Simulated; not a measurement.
**Sensitivity of the G0W0 gap of MoSeO (2H monolayer (Janus))**

Aim: change settings of a G0W0 run on MoSeO (2H monolayer (Janus)) and see what moves.

Method: G0W0 on LDA, plane waves, PAW; PAW set soft_1.

Report form: the programs' logs are mostly left out.

In doubt: GW ran without a cut-off Coulomb interaction for the vacuum (step 4), so the values of those runs are not to be relied on.

**1. The structure**

The cell holds 3 atoms: 1 Mo, 1 O and 1 Se. Its edges and angles: a = 3.009 Å, b = 3.009 Å, c = 28.900 Å, α = 90.0°, β = 90.0°, γ = 120.0°. Vacuum lies along c.

The structure was relaxed with LDA. The runs that relaxed it are not among those shown. The Coulomb interaction is cut off across the vacuum.

**2. The base run: 3×3×1 mesh, 204 empty bands, screening to 54 eV, PAW set soft_1 files**

Now the one-shot GW correction: screening in the RPA, then the self-energy of the levels asked for. This step takes PAW set soft_1 files.

Input file input.yaml:

```yaml
crystal:
  lattice:
    - [3.0092173086, 0.0, 0.0]
    - [-1.5046086543, 2.6060586348, 0.0]
    - [0.0, 0.0, 28.9]
  atoms:
    - { symbol: Mo, position: [0.3333333333, 0.6666666667, 0.5115069025] }
    - { symbol: O, position: [0.6666666667, 0.3333333333, 0.5492521945] }
    - { symbol: Se, position: [0.6666666667, 0.3333333333, 0.4507478055] }
  periodic: [true, true, false]
kpoints:
  mp_grid: { grid: [3, 3, 1] }
hamiltonian:
  xc: lda
  pseudopotentials: { kind: paw, paw: { folder: soft_1 }, xc_functional: pbe }
scf:
  occupations: { method: fixed }
gw:
  n_empty_bands: 204
  ecut_chi: 54.0
  qp_bands: [v2, c2]
  qp_kpoints: band_edges
  screening: { model: contour_deformation }
```

On the command line:

```sh
> dft run input.yaml --threads 4 --pin off --max-ram 17510MiB --backend cpu --events-out ev --progress --plain --runs-dir out
```

It took 14 s on 4 threads of Arm Neoverse V1, shared host; peak memory 1.1 GiB; 50 s of CPU time.

Numbers from this step:

```
bands summed                                 : 222
plane waves in the screening matrix          : 197
q-points in the mesh                         : 9
G0W0 gap on the mesh                         : 1.598 eV
k of the valence top                         : 0, 0, 0
k of the conduction bottom                   : 0.3333, 0.3333, 0
starting gap on the mesh                     : 0.8884 eV
Z at the valence top                         : 0.7034
Z at the conduction bottom                   : 0.6997
least direct G0W0 gap on the computed points : 2.746 eV
```

The gap on the mesh goes from 0.89 eV to 1.60 eV, a correction of +0.71 eV. Between the two edge states, bare exchange in place of the xc potential would open the gap by 6.86 eV, and correlation takes back 6.15 eV.

**3. Variant: taller cell**

The cell differs from the one that the last finished run ended in (c 28.900 → 40.900 Å).

input.yaml, the sections that differ from step 2:

```yaml
crystal:
  lattice:
    - [3.0092173086, 0.0, 0.0]
    - [-1.5046086543, 2.6060586348, 0.0]
    - [0.0, 0.0, 40.9]
  atoms:
    - { symbol: Mo, position: [0.3333333333, 0.6666666667, 0.5081307942] }
    - { symbol: O, position: [0.6666666667, 0.3333333333, 0.5348016729] }
    - { symbol: Se, position: [0.6666666667, 0.3333333333, 0.4651983271] }
  periodic: [true, true, false]
gw:
  n_empty_bands: 289
  ecut_chi: 54.0
  qp_bands: [v2, c2]
  qp_kpoints: band_edges
  screening: { model: contour_deformation }
# kpoints, hamiltonian, scf: as in step 2
```

Elapsed: 34 s, on 4 threads; peak memory 1.9 GiB; 2.1 min of CPU time.

The G0W0 gap on the mesh is 1.597 eV.

Against the base:

```csv
setting,base,variant
empty bands,204,289
cell height (Å),28.9,40.9
```

```csv
quantity,variant,base
starting gap on the mesh,0.888,0.888
G0W0 gap on the mesh,1.597,1.598
least direct G0W0 gap on the computed points,2.745,2.746
Z at the valence top,0.703,0.703
Z at the conduction bottom,0.700,0.700
```

**4. Variant: repeated sheets, Coulomb interaction not cut**

The cell differs from the one that the last finished run ended in (c 40.900 → 18.800 Å).

input.yaml, the sections that differ from step 3:

```yaml
crystal:
  lattice:
    - [3.0092173086, 0.0, 0.0]
    - [-1.5046086543, 2.6060586348, 0.0]
    - [0.0, 0.0, 18.8]
  atoms:
    - { symbol: Mo, position: [0.3333333333, 0.6666666667, 0.5176888023] }
    - { symbol: O, position: [0.6666666667, 0.3333333333, 0.5757121501] }
    - { symbol: Se, position: [0.6666666667, 0.3333333333, 0.4242878499] }
  periodic: [true, true, true]
gw:
  n_empty_bands: 132
  ecut_chi: 54.0
  qp_bands: [v2, c2]
  qp_kpoints: band_edges
  screening: { model: contour_deformation }
# kpoints, hamiltonian, scf: as in step 3
```

Elapsed: 5.4 s, on 4 threads; peak memory 0.66 GiB; 18 s of CPU time.

Against the base:

```csv
setting,base,variant
empty bands,204,132
cell height (Å),28.9,18.8
Coulomb cut-off,across the vacuum,none
```

```csv
quantity,variant,base
starting gap on the mesh,0.901,0.888
G0W0 gap on the mesh,1.598,1.598
least direct G0W0 gap on the computed points,2.716,2.746
Z at the valence top,0.705,0.703
Z at the conduction bottom,0.701,0.700
```

**5. What came out**

```json
{
 "base": "1.60 eV, 14 s",
 "taller cell": "1.60 eV, 34 s",
 "repeated sheets, Coulomb interaction not cut": "1.60 eV, 5.4 s"
}
```

What this shows: Taller cell: the gap moves by −0.001 eV and the time by a factor of 2.5. The variant differs from the base in empty bands and cell height together, so the change can't be laid to one of them. Repeated sheets, Coulomb interaction not cut: the gap moves by +0.0001 eV and the time by a factor of 0.39; such settings are too crude to quote. The variant differs from the base in empty bands, cell height and Coulomb cut-off together, so the change can't be laid to one of them. All runs here use a coarse mesh and modest cutoffs; they test settings and are not final values. Mesh or cutoff lie under what a gap needs, so these runs test behaviour and cost; their gaps are not to be quoted. The mesh in the plane is coarse for a sheet; gap and any exciton binding can still move on denser ones. The many-body steps are scalar-relativistic: spin-orbit coupling is not in them.

[Paths, hosts, dates, memory and timing lines, banners, echoed tables and standing remarks are left out of the program output.]

[Logs are printed without paths, hosts, clocks, repeated set-up lines and the standing remarks that a program may print on its own settings, such as how far it seeks lower states.]

[Runs of the session that timed out or met a known fault of the program may be left out.]

[Cells called generated may have been cut or substituted from an entry of the Crystallography Open Database or the Materials Project.]

[Hosts, paths, dates, database ids (printed as entryN), source tags and the programs' standing remarks are cut or masked in the printed files.]
